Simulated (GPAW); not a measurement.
Entries from a set of simulations; values are calculated unless marked as measured.

```
The basis that the transmission of a Rh chain with a Mg atom bridging one bond n
1.0
     9.00000    0.00000    0.00000
     0.00000    9.00000    0.00000
     0.00000    0.00000   32.40000
Rh Mg
14 1
Direct
  0.50000 0.50000 0.03549
  0.50000 0.50000 0.10648
  0.50000 0.50000 0.17747
  0.50000 0.50000 0.24846
  0.50000 0.50000 0.31944
  0.50000 0.50000 0.39043
  0.50000 0.50000 0.46142
  0.50000 0.50000 0.53858
  0.50000 0.50000 0.60957
  0.50000 0.50000 0.68056
  0.50000 0.50000 0.75154
  0.50000 0.50000 0.82253
  0.50000 0.50000 0.89352
  0.50000 0.50000 0.96451
  0.74857 0.50000 0.50000
# method: GPAW LCAO, PAW setups; Landauer transmission from Green's functions with principal layers (ASE), zero bias (and 1 further level or step)
# program: GPAW 26.7.0
# settings of one run: szp(dzp) basis, PBE, grid spacing 0.2 Å, smearing width 0.1 eV, energies (-3, 3, 0.075) eV, broadening 0.0001 eV, 1×1×3 SCF mesh, 10 k-points along the leads, period 11.5 Å, temperature 77 K, bias (0.1, 0.2, 0.5, 1, 1.5, 2) V
# cost: 6 runs, 13 min in all on 1 thread of Arm Neoverse V2, shared host (the runs of this entry)
# notes: The geometry was built from estimated bond lengths and not relaxed, so the numbers describe this model structure. The run had no spin polarisation, so a magnetic state, which chains and small molecules with open shells often have, wasn’t tested. The currents use the zero-bias T(E) throughout, which holds only while the bias is small against the distance to the nearest feature.
# conductance: 3.57 G₀
# transmission at the Fermi level, mean of the spins: 3.54
```

[Logs are printed without paths, hosts, clocks, repeated set-up lines and the standing remarks that a program may print on its own settings, such as how far it seeks lower states.]

[Hosts, paths, dates, database ids (printed as entryN), source tags and the programs' standing remarks are cut or masked in the printed files.]
